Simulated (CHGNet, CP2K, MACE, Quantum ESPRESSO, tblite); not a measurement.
# Counterpoise by hand: Mo(110) on Al2O3(0001), film 2.2 A thick (102 atoms), CP2K double zeta, PBE+D3(BJ)

The cell holds 102 atoms (32 Al, 48 O and 22 Mo). Recipe: Mo(110) slab, 2 repeats (2.2 Å between outer planes), strained in the plane by up to 4.9 % to a cell of 80 Å^2 of Al2O3(0001) (1 repeats); 14 Å of vacuum, lowest layers held; starting gap 2.0 Å. Of 4 lateral registries the lowest after a short relaxation was kept. Relaxed with the MACE-MP-0b2 potential. The outermost Al of the bottom face are to be left free in later relaxations; the layers above them are held. Lattice constants are starting values near those of PBE.

Calculated with CP2K 2026.2: PBE+D3(BJ); DZVP-UZH, GTH-PBE potentials, 600 Ry; k-points Γ. All runs use one cell and frozen positions; the face is 80.15 Å².

```
                                              run  free energy (eV)
                                       whole cell        -63463.558
                                 lower part alone        -22876.323
                                 upper part alone        -40580.231
lower part, with the upper part's basis functions        -22876.380
upper part, with the lower part's basis functions        -40580.558
```

**Question.** Find the interaction energy per area with and without counterpoise, and the basis set superposition error of each part.

**Working.**

Uncorrected: -63463.558 − (-22876.323) − (-40580.231) = -7.004 eV, or -87.4 meV/Å².

The added functions change the lower part by -22876.380 − (-22876.323) = -0.057 eV and the upper part by -40580.558 − (-40580.231) = -0.327 eV, both downwards, as a larger basis should.

Counterpoise: -63463.558 − (-22876.380) − (-40580.558) = -6.620 eV, or -82.6 meV/Å².

A plane-wave run of the same three cells (Quantum ESPRESSO, PBE+D3(BJ); plane waves, SSSP efficiency, 60/480 Ry; k-points Γ), whose basis doesn't follow the atoms, gives -6.651 eV, or -83.0 meV/Å². The uncorrected value lies 4.4 meV/Å² from it and the corrected one 0.4, on the other side.

Limits: the two programs also differ in potentials, and the geometry isn't a DFT minimum.

Measured cost of this study's runs, whether or not they are used above (PBE+D3(BJ), k-mesh 1×1×1), all on 4 MPI ranks of Arm Neoverse V1, shared host:

| program | run | formula | atoms | runs | wall time |
| --- | --- | --- | --- | --- | --- |
| Quantum ESPRESSO's pw.x | SCF | Al16Mo11O24 | 102 | 1 | 19 min |
| Quantum ESPRESSO's pw.x | SCF | Al2O3 | 80 | 1 | 14 min |
| Quantum ESPRESSO's pw.x | SCF | Mo | 22 | 1 | 3.5 min |

[Logs are printed without paths, hosts, clocks, repeated set-up lines and the standing remarks that a program may print on its own settings, such as how far it seeks lower states.]

[Hosts, paths, dates, database ids (printed as entryN), source tags and the programs' standing remarks are cut or masked in the printed files.]

[This study's Quantum ESPRESSO runs used version 7.5.]
